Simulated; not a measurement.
# Gaps and decay in SnSe2/CdBr2 stacks, part 2 of 3

Wanted: band edges and complex bands along the stacking of SnSe2/CdBr2. The crystals are SnSe2 1T layers and CdBr2 1T layers, on a common net of side 3.84 Å (+0.0 % and -4.0 % against typed lattice constants near PBE's). Layer spacings come from each crystal relaxed along the normal on that net, and the joins take the mean spacing. The stacks are then relaxed. The first steps treat the bulk crystals alone. r2SCAN has lattice constants of its own, so the true strain differs.

r2SCAN+D3(BJ) DFT, plane waves, PAW files (the session's first sound run).

So far, gap on path (eV): step 3 (band edges, strain 0, crystal SnSe2 1T layers) 0.890; step 5 (the bulk crystal and its band edges, strain -0.04, crystal CdBr2 1T layers) 3.51; step 7 (band edges of the superlattice, atomic layers of each crystal 9×3) 1.05.

### Step 8. Minibands and complex bands along the stacking, atomic layers of each crystal 9×3, gap between the searched band edges 1.05247 eV

This step: r2SCAN DFT, plane waves, PAW files; complex bands by layer matching along the plane's normal.

The whole cell is now the period, so open channels are minibands and Im kz is the decay through the stack.

input.yaml

```yaml
crystal:
  lattice:
    - [3.84, 0.0, 0.0]
    - [-1.92, 3.3255375505, 0.0]
    - [0.0, 0.0, 25.0916803443]
  atoms:
    - { symbol: Se, position: [0.3333333333, 0.6666666667, 0.0014007828] }
    - { symbol: Sn, position: [0.0, 0.0, 0.0638480907] }
    - { symbol: Se, position: [0.6666666667, 0.3333333333, 0.1263386542] }
    - { symbol: Se, position: [0.3333333333, 0.6666666667, 0.2471027604] }
    - { symbol: Sn, position: [0.0, 0.0, 0.3095488533] }
    - { symbol: Se, position: [0.6666666667, 0.3333333333, 0.3719949463] }
    - { symbol: Se, position: [0.3333333333, 0.6666666667, 0.4927590524] }
    - { symbol: Sn, position: [0.0, 0.0, 0.555249616] }
    - { symbol: Se, position: [0.6666666667, 0.3333333333, 0.6176969239] }
    - { symbol: Br, position: [0.3333333333, 0.6666666667, 0.7443763379] }
    - { symbol: Cd, position: [0.0, 0.0, 0.8095488533] }
    - { symbol: Br, position: [0.6666666667, 0.3333333333, 0.8747213687] }
kpoints:
  mp_grid: { grid: [8, 8, 2] }
scf:
  occupations: { method: fixed }
  max_iter: 120
hamiltonian:
  xc: r2scan
output:
  eigenvalues: true
  transmission:
    leads: [[0, 0]]
    kpoints: [[0.0, 0.0], [0.0, 0.4844]]
    e_range: [-1.5, 2.55]
    de: 0.06
```

Started as:

```bash
$ dft run input.yaml --threads 4 --pin off --max-ram 10240MiB --backend cpu --events-out ev --progress --plain --runs-dir out
```

Wall time 25 s (4 threads of Intel Xeon Platinum 8488C (Sapphire Rapids), shared host); peak memory 2.2 GiB; 85 s of CPU time.

This step gave:

```yaml
decay_constant_at_the_filling_level_zone_centre: 0.1474 Å⁻¹
decay_constant_at_the_filling_level_slowest_listed_point: 0.1474 Å⁻¹
```

Lower lead, k parallel (0, 0); values up to 0.7182 1/Å, a degenerate pair printed once or twice; energies at which all values exceed this have no row. The Im kz of the slowest decaying states by energy, zero at the highest filled level on the SCF mesh:

| energy (eV) | decay 1 (Å⁻¹) | decay 2 (Å⁻¹) |
| --- | --- | --- |
| -1.50 | 0.0458 | - |
| -1.38 | 0.0597 | - |
| -1.20 | 0.0534 | 0.627 |
| -1.08 | 0.0234 | 0.559 |
| -0.96 | 0.534 | - |
| -0.78 | 0.0453 | 0.423 |
| -0.66 | 0.0620 | 0.248 |
| -0.54 | 0.0647 | 0.184 |
| -0.42 | 0.0533 | 0.292 |
| -0.24 | 0.0573 | - |
| -0.12 | 0.0702 | 0.0707 |
| 0.00 | 0.100 | 0.372 |
| 0.18 | 0.125 | 0.478 |
| 0.30 | 0.136 | 0.521 |
| 0.42 | 0.143 | 0.553 |
| 0.60 | 0.149 | 0.590 |
| 0.72 | 0.150 | 0.608 |
| 0.84 | 0.149 | 0.624 |
| 1.02 | 0.142 | 0.641 |
| 1.14 | 0.134 | 0.650 |
| 1.26 | 0.123 | 0.658 |
| 1.44 | 0.0928 | 0.666 |
| 1.56 | 0.0507 | 0.670 |
| 1.68 | 0.672 | - |
| 1.80 | 0.0476 | 0.674 |
| 1.98 | 0.0456 | 0.674 |
| 2.10 | 0.673 | - |
| 2.22 | 0.672 | - |
| 2.40 | 0.0568 | 0.668 |
| 2.52 | 0.0474 | 0.664 |

Lower lead, k parallel (0, 0.4844); values up to 0.7182 1/Å, a degenerate pair printed once or twice; energies at which all values exceed this have no row. The Im kz of the slowest decaying states by energy, zero at the highest filled level on the SCF mesh:

| energy (eV) | decay 1 (Å⁻¹) | decay 2 (Å⁻¹) | decay 3 (Å⁻¹) | decay 4 (Å⁻¹) |
| --- | --- | --- | --- | --- |
| -1.50 | 0.153 | 0.194 | 0.260 | - |
| -1.32 | 0.167 | 0.187 | 0.248 | - |
| -1.20 | 0.160 | 0.178 | 0.276 | - |
| -1.02 | 0.103 | 0.141 | 0.281 | - |
| -0.84 | 0.124 | 0.131 | 0.261 | - |
| -0.72 | 0.0271 | 0.133 | 0.230 | - |
| -0.54 | 0.0867 | 0.143 | 0.176 | - |
| -0.36 | 0.107 | 0.188 | 0.205 | - |
| -0.24 | 0.0977 | 0.205 | 0.216 | - |
| -0.06 | 0.220 | 0.227 | 0.273 | - |
| 0.00 | 0.224 | 0.229 | 0.297 | - |
| 0.12 | 0.228 | 0.232 | 0.334 | - |
| 0.24 | 0.231 | 0.232 | 0.362 | - |
| 0.42 | 0.228 | 0.230 | 0.394 | - |
| 0.60 | 0.218 | 0.224 | 0.419 | - |
| 0.78 | 0.198 | 0.210 | 0.439 | - |
| 0.90 | 0.173 | 0.194 | 0.450 | - |
| 1.08 | 0.168 | 0.464 | - | - |
| 1.26 | 0.142 | 0.155 | 0.475 | - |
| 1.38 | 0.109 | 0.154 | 0.481 | - |
| 1.56 | 0.202 | 0.206 | 0.488 | - |
| 1.74 | 0.228 | 0.229 | 0.493 | - |
| 1.86 | 0.238 | 0.241 | 0.496 | - |
| 2.04 | 0.246 | 0.254 | 0.499 | - |
| 2.22 | 0.250 | 0.264 | 0.501 | - |
| 2.34 | 0.249 | 0.268 | 0.501 | - |
| 2.52 | 0.245 | 0.274 | 0.501 | 0.700 |

At the listed wavevectors the last open channel is at -0.24 eV and the next at +1.08 eV on the grid. At +0.54 eV, the grid energy nearest the filling level (the middle of the gap on the SCF mesh), the slowest state at the listed wavevectors decays with κ = 0.147 Å⁻¹, its amplitude falling by e over 6.8 Å.

### Step 9. Relaxation, stack SnSe2 3 / CdBr2 12, atomic layers of each crystal 3×12

This step: r2SCAN+D3(BJ) DFT, plane waves, PAW files.

System of this step: SnSe2 (3) / CdBr2 (12). The cell holds 15 atoms: 2 Se, 1 Sn, 8 Br and 4 Cd. Its edges and angles: a = 3.840 Å, b = 3.840 Å, c = 32.179 Å, α = 90.0°, β = 90.0°, γ = 120.0°. Regions: 0: SnSe2, 3 atoms (2 Se and 1 Sn); 1: CdBr2, 12 atoms (8 Br and 4 Cd). The structure's axis is c.

input.yaml

```yaml
crystal:
  lattice:
    - [3.84, 0.0, 0.0]
    - [-1.92, 3.3255375505, 0.0]
    - [0.0, 0.0, 32.1793003436]
  atoms:
    - { symbol: Se, position: [0.3333333333, 0.6666666667, 0.0] }
    - { symbol: Sn, position: [0.0, 0.0, 0.0487345717] }
    - { symbol: Se, position: [0.6666666667, 0.3333333333, 0.0974691435] }
    - { symbol: Br, position: [0.3333333333, 0.6666666667, 0.1950875404] }
    - { symbol: Cd, position: [0.0, 0.0, 0.245972661] }
    - { symbol: Br, position: [0.6666666667, 0.3333333333, 0.2968577817] }
    - { symbol: Br, position: [0.3333333333, 0.6666666667, 0.3969288142] }
    - { symbol: Cd, position: [0.0, 0.0, 0.4478139348] }
    - { symbol: Br, position: [0.6666666667, 0.3333333333, 0.4986990555] }
    - { symbol: Br, position: [0.3333333333, 0.6666666667, 0.598770088] }
    - { symbol: Cd, position: [0.0, 0.0, 0.6496552086] }
    - { symbol: Br, position: [0.6666666667, 0.3333333333, 0.7005403293] }
    - { symbol: Br, position: [0.3333333333, 0.6666666667, 0.8006113618] }
    - { symbol: Cd, position: [0.0, 0.0, 0.8514964824] }
    - { symbol: Br, position: [0.6666666667, 0.3333333333, 0.9023816031] }
kpoints:
  mp_grid: { grid: [8, 8, 2] }
scf:
  occupations: { method: fixed }
  max_iter: 120
hamiltonian:
  xc: r2scan
  dispersion: d3bj
output:
  eigenvalues: false
  forces: true
relax:
  f_tol: 0.02
  max_steps: 40
```

Wall time 49 s (4 threads); peak memory 2.7 GiB; 3.2 min of CPU time.

Relaxation path:

| step | energy less that of the first step (eV) | largest force component (eV/Å) |
| --- | --- | --- |
| 1 | 0.0000 | 0.0248 |
| 2 | 0.0020 | 0.0887 |
| 3 | -0.0008 | 0.0136 |
| 4 | -0.0007 | 0.0139 |

Relaxation step 2 was tried and not accepted.

Forces are held to the 12 operations that the run works with; a distortion that breaks them can't arise in this run.

The atoms that moved most (Å):

| atom | dx | dy | dz | length |
| --- | --- | --- | --- | --- |
| Br15 | 0.000 | 0.000 | -0.051 | 0.051 |
| Br4 | 0.000 | 0.000 | 0.051 | 0.051 |
| Cd5 | 0.000 | 0.000 | 0.049 | 0.049 |
| Cd14 | 0.000 | 0.000 | -0.049 | 0.049 |
| Br13 | 0.000 | 0.000 | -0.048 | 0.048 |
| Br6 | 0.000 | 0.000 | 0.048 | 0.048 |

Numbers from this step:

| Quantity | Value |
| --- | --- |
| free energy | -72426.3298 eV |
| Fermi energy | 5.844 eV |

The largest force component on a free atom ends at 0.014 eV/Å.

### Step 10. Band edges of the superlattice, atomic layers of each crystal 3×12

This step: r2SCAN DFT, plane waves, PAW files.

Another period, with its own band edges.

input.yaml

```yaml
crystal:
  lattice:
    - [3.84, 0.0, 0.0]
    - [-1.92, 3.3255375505, 0.0]
    - [0.0, 0.0, 32.1793003436]
  atoms:
    - { symbol: Se, position: [0.3333333333, 0.6666666667, 1.36541e-05] }
    - { symbol: Sn, position: [0.0, 0.0, 0.0487345717] }
    - { symbol: Se, position: [0.6666666667, 0.3333333333, 0.0974554893] }
    - { symbol: Br, position: [0.3333333333, 0.6666666667, 0.1966698464] }
    - { symbol: Cd, position: [0.0, 0.0, 0.2475080513] }
    - { symbol: Br, position: [0.6666666667, 0.3333333333, 0.2983488232] }
    - { symbol: Br, position: [0.3333333333, 0.6666666667, 0.3970512401] }
    - { symbol: Cd, position: [0.0, 0.0, 0.4478700923] }
    - { symbol: Br, position: [0.6666666667, 0.3333333333, 0.4986855404] }
    - { symbol: Br, position: [0.3333333333, 0.6666666667, 0.5987836031] }
    - { symbol: Cd, position: [0.0, 0.0, 0.6495990512] }
    - { symbol: Br, position: [0.6666666667, 0.3333333333, 0.7004179034] }
    - { symbol: Br, position: [0.3333333333, 0.6666666667, 0.7991203203] }
    - { symbol: Cd, position: [0.0, 0.0, 0.8499610921] }
    - { symbol: Br, position: [0.6666666667, 0.3333333333, 0.900799297] }
kpoints:
  mp_grid: { grid: [8, 8, 2] }
  band_path: { path: [VBM, CBM], npoints: 24 }
scf:
  occupations: { method: fixed }
  max_iter: 120
hamiltonian:
  xc: r2scan
output:
  eigenvalues: true
  write_potential: true
  write_density: true
  volumetric_format: npy
```

It took 2.6 min on 4 threads; peak memory 2.7 GiB; 10 min of CPU time.

This step gave:

```
free energy         : -72424.2087 eV
Fermi energy        : 5.845 eV
gap on the k-mesh   : 1.195 eV
gap on path         : 1.194 eV, by band count; negative where bands overlap
edge places on path : 0, 1.212 1/A along the path
```

The electronic bands at the labelled points (eV, zero at the Fermi level (highest filled level under fixed occupations); v1 is the highest filled band, c1 the lowest empty one):

| point | v4 | v3 | v2 | v1 | c1 | c2 | c3 | c4 |
| --- | --- | --- | --- | --- | --- | --- | --- | --- |
| VBM | -1.00 | -0.88 | -0.59 | 0.00 | 2.63 | 3.29 | 3.44 | 3.73 |
| halfway | -1.11 | -1.08 | -0.56 | -0.02 | 2.58 | 3.56 | 3.70 | 3.80 |
| CBM | -1.28 | -1.22 | -0.66 | -0.31 | 1.19 | 3.11 | 3.12 | 3.28 |

The searched edges give 1.19 eV, as on the mesh.

For the gap on path, step 7 gave 1.05 eV; this run, with 15 atoms and atomic layers of each crystal 3×12, gives 1.19 eV.

### Step 11. Minibands and complex bands along the stacking, atomic layers of each crystal 3×12

This step: r2SCAN DFT, plane waves, PAW files; complex bands by layer matching along the plane's normal.

input.yaml: that of step 10 with these lines changed.

```diff
@@ -23,3 +23,2 @@
   mp_grid: { grid: [8, 8, 2] }
-  band_path: { path: [VBM, CBM], npoints: 24 }
 scf:
@@ -31,4 +30,6 @@
   eigenvalues: true
-  write_potential: true
-  write_density: true
-  volumetric_format: npy
+  transmission:
+    leads: [[0, 0]]
+    kpoints: [[0.0, 0.0], [0.0, -0.5]]
+    e_range: [-1.5, 2.69]
+    de: 0.06
```

The job ended after 34 s (4 threads; peak memory 2.7 GiB).

This step gave:

```yaml
decay_constant_at_the_filling_level_zone_centre: 0.2357 Å⁻¹
decay_constant_at_the_filling_level_slowest_listed_point: 0.2357 Å⁻¹
```

Lower lead, k parallel (0, 0); values up to 0.56 1/Å, a degenerate pair printed once or twice; energies at which all values exceed this have no row. Im kz of the slowest decaying states against energy, zero at the highest filled level on the SCF mesh:

| energy (eV) | decay 1 (Å⁻¹) | decay 2 (Å⁻¹) |
| --- | --- | --- |
| -1.50 | 0.106 | 0.166 |
| -1.38 | 0.125 | 0.336 |
| -1.26 | 0.136 | 0.340 |
| -1.14 | 0.143 | 0.240 |
| -1.08 | 0.0777 | 0.144 |
| -0.96 | 0.141 | 0.295 |
| -0.84 | 0.123 | 0.400 |
| -0.72 | 0.104 | 0.446 |
| -0.60 | 0.156 | 0.458 |
| -0.48 | 0.179 | 0.452 |
| -0.36 | 0.195 | 0.516 |
| -0.24 | 0.206 | 0.538 |
| -0.18 | 0.211 | 0.536 |
| -0.06 | 0.219 | 0.541 |
| 0.00 | 0.222 | - |
| 0.06 | 0.225 | - |
| 0.18 | 0.230 | - |
| 0.30 | 0.233 | - |
| 0.42 | 0.235 | - |
| 0.54 | 0.236 | - |
| 0.60 | 0.236 | - |
| 0.72 | 0.235 | - |
| 0.84 | 0.233 | - |
| 0.96 | 0.230 | - |
| 1.08 | 0.225 | - |
| 1.20 | 0.219 | - |
| 1.32 | 0.212 | - |
| 1.38 | 0.207 | - |
| 1.50 | 0.197 | - |
| 1.62 | 0.183 | - |
| 1.74 | 0.166 | - |
| 1.86 | 0.140 | - |
| 1.98 | 0.0819 | - |
| 2.10 | 0.102 | - |
| 2.22 | 0.114 | - |
| 2.28 | 0.114 | - |
| 2.40 | 0.105 | - |
| 2.52 | 0.0840 | - |
| 2.64 | 0.0265 | - |

Lower lead, k parallel (0, -0.5); values up to 0.56 1/Å, a degenerate pair printed once or twice; energies at which all values exceed this have no row. Im kz of the slowest decaying states against energy, zero at the highest filled level on the SCF mesh:

| energy (eV) | decay 1 (Å⁻¹) | decay 2 (Å⁻¹) | decay 3 (Å⁻¹) |
| --- | --- | --- | --- |
| -1.50 | 0.126 | 0.166 | 0.180 |
| -1.38 | 0.0519 | 0.187 | 0.223 |
| -1.20 | 0.108 | 0.236 | 0.251 |
| -1.08 | 0.235 | 0.256 | 0.261 |
| -0.90 | 0.265 | 0.278 | 0.311 |
| -0.78 | 0.256 | 0.287 | 0.341 |
| -0.66 | 0.156 | 0.290 | 0.361 |
| -0.48 | 0.298 | 0.374 | - |
| -0.36 | 0.312 | 0.354 | - |
| -0.24 | 0.321 | 0.384 | - |
| -0.06 | 0.331 | 0.444 | - |
| 0.00 | 0.334 | 0.456 | - |
| 0.06 | 0.336 | 0.468 | - |
| 0.24 | 0.340 | 0.495 | - |
| 0.36 | 0.341 | 0.510 | - |
| 0.48 | 0.342 | 0.523 | - |
| 0.66 | 0.340 | 0.539 | - |
| 0.78 | 0.336 | 0.548 | - |
| 0.90 | 0.331 | 0.556 | - |
| 1.08 | 0.298 | 0.332 | - |
| 1.20 | 0.195 | 0.336 | - |
| 1.38 | 0.298 | 0.336 | - |
| 1.50 | 0.308 | 0.334 | - |
| 1.62 | 0.314 | 0.331 | - |
| 1.80 | 0.317 | 0.324 | - |
| 1.92 | 0.316 | 0.318 | - |
| 2.04 | 0.311 | 0.315 | - |
| 2.22 | 0.297 | 0.309 | - |
| 2.34 | 0.286 | 0.304 | - |
| 2.52 | 0.267 | 0.292 | - |
| 2.64 | 0.251 | 0.281 | - |

At +0.60 eV, the grid energy nearest the filling level (the middle of the gap on the SCF mesh), the slowest state at the listed wavevectors decays with κ = 0.236 Å⁻¹, its amplitude falling by e over 4.2 Å.

### Step 12. Relaxing the interfaces, stack SnSe2 6 / CdBr2 6, atomic layers of each crystal 6×6

This step: r2SCAN+D3(BJ) DFT, plane waves, PAW files.

System of this step: SnSe2 (6) / CdBr2 (6). The cell holds 12 atoms: 4 Se, 2 Sn, 4 Br and 2 Cd. Its edges and angles: a = 3.840 Å, b = 3.840 Å, c = 25.388 Å, α = 90.0°, β = 90.0°, γ = 120.0°. Regions: 0: SnSe2, 6 atoms (4 Se and 2 Sn); 1: CdBr2, 6 atoms (4 Br and 2 Cd). The structure's axis is c.

input.yaml

```yaml
crystal:
  lattice:
    - [3.84, 0.0, 0.0]
    - [-1.92, 3.3255375505, 0.0]
    - [0.0, 0.0, 25.3879348582]
  atoms:
    - { symbol: Se, position: [0.3333333333, 0.6666666667, 0.0] }
    - { symbol: Sn, position: [0.0, 0.0, 0.061771248] }
    - { symbol: Se, position: [0.6666666667, 0.3333333333, 0.1235424961] }
    - { symbol: Se, position: [0.3333333333, 0.6666666667, 0.2441654468] }
    - { symbol: Sn, position: [0.0, 0.0, 0.3059366948] }
    - { symbol: Se, position: [0.6666666667, 0.3333333333, 0.3677079428] }
    - { symbol: Br, position: [0.3333333333, 0.6666666667, 0.4914396182] }
    - { symbol: Cd, position: [0.0, 0.0, 0.5559366948] }
    - { symbol: Br, position: [0.6666666667, 0.3333333333, 0.6204337714] }
    - { symbol: Br, position: [0.3333333333, 0.6666666667, 0.7472741714] }
    - { symbol: Cd, position: [0.0, 0.0, 0.811771248] }
    - { symbol: Br, position: [0.6666666667, 0.3333333333, 0.8762683246] }
kpoints:
  mp_grid: { grid: [8, 8, 2] }
scf:
  occupations: { method: fixed }
  max_iter: 120
hamiltonian:
  xc: r2scan
  dispersion: d3bj
output:
  eigenvalues: false
  forces: true
relax:
  f_tol: 0.02
  max_steps: 40
```

The job ended after 29 s (4 threads; peak memory 2.1 GiB).

Relaxation path:

| step | energy less that of the first step (eV) | largest force component (eV/Å) |
| --- | --- | --- |
| 1 | 0.0000 | 0.0271 |
| 2 | 0.0147 | 0.0812 |
| 3 | -0.0010 | 0.0124 |

Relaxation step 2 was tried and not accepted.

Forces are held to the 12 operations that the run works with; a distortion that breaks them can't arise in this run.

The atoms that moved most (Å):

| atom | dx | dy | dz | length |
| --- | --- | --- | --- | --- |
| Se1 | 0.000 | 0.000 | 0.022 | 0.022 |
| Se6 | 0.000 | 0.000 | -0.022 | 0.022 |
| Sn2 | 0.000 | 0.000 | 0.019 | 0.019 |
| Sn5 | 0.000 | 0.000 | -0.019 | 0.019 |
| Se4 | 0.000 | 0.000 | -0.018 | 0.018 |
| Se3 | 0.000 | 0.000 | 0.018 | 0.018 |
| Br7 | 0.000 | 0.000 | 0.018 | 0.018 |
| Br12 | 0.000 | 0.000 | -0.018 | 0.018 |

The largest force component on a free atom ends at 0.012 eV/Å.

### Step 13. Band edges of the superlattice, atomic layers of each crystal 6×6

This step: r2SCAN DFT, plane waves, PAW files.

input.yaml

```yaml
crystal:
  lattice:
    - [3.84, 0.0, 0.0]
    - [-1.92, 3.3255375505, 0.0]
    - [0.0, 0.0, 25.3879348582]
  atoms:
    - { symbol: Se, position: [0.3333333333, 0.6666666667, 0.0008505461] }
    - { symbol: Sn, position: [0.0, 0.0, 0.0625251559] }
    - { symbol: Se, position: [0.6666666667, 0.3333333333, 0.1242624597] }
    - { symbol: Se, position: [0.3333333333, 0.6666666667, 0.2434454832] }
    - { symbol: Sn, position: [0.0, 0.0, 0.305182787] }
    - { symbol: Se, position: [0.6666666667, 0.3333333333, 0.3668573967] }
    - { symbol: Br, position: [0.3333333333, 0.6666666667, 0.4921576275] }
    - { symbol: Cd, position: [0.0, 0.0, 0.5565294346] }
    - { symbol: Br, position: [0.6666666667, 0.3333333333, 0.620894035] }
    - { symbol: Br, position: [0.3333333333, 0.6666666667, 0.7468139079] }
    - { symbol: Cd, position: [0.0, 0.0, 0.8111785082] }
    - { symbol: Br, position: [0.6666666667, 0.3333333333, 0.8755503153] }
kpoints:
  mp_grid: { grid: [8, 8, 2] }
  band_path: { path: [VBM, CBM], npoints: 24 }
scf:
  occupations: { method: fixed }
  max_iter: 120
hamiltonian:
  xc: r2scan
output:
  eigenvalues: true
  write_potential: true
  write_density: true
  volumetric_format: npy
```

Wall time 62 s (4 threads); peak memory 2.1 GiB.

(Continued in part 3 of 3.)

[Logs are printed without paths, hosts, clocks, repeated set-up lines and the standing remarks that a program may print on its own settings, such as how far it seeks lower states.]

[Hosts, paths, dates, database ids (printed as entryN), source tags and the programs' standing remarks are cut or masked in the printed files.]
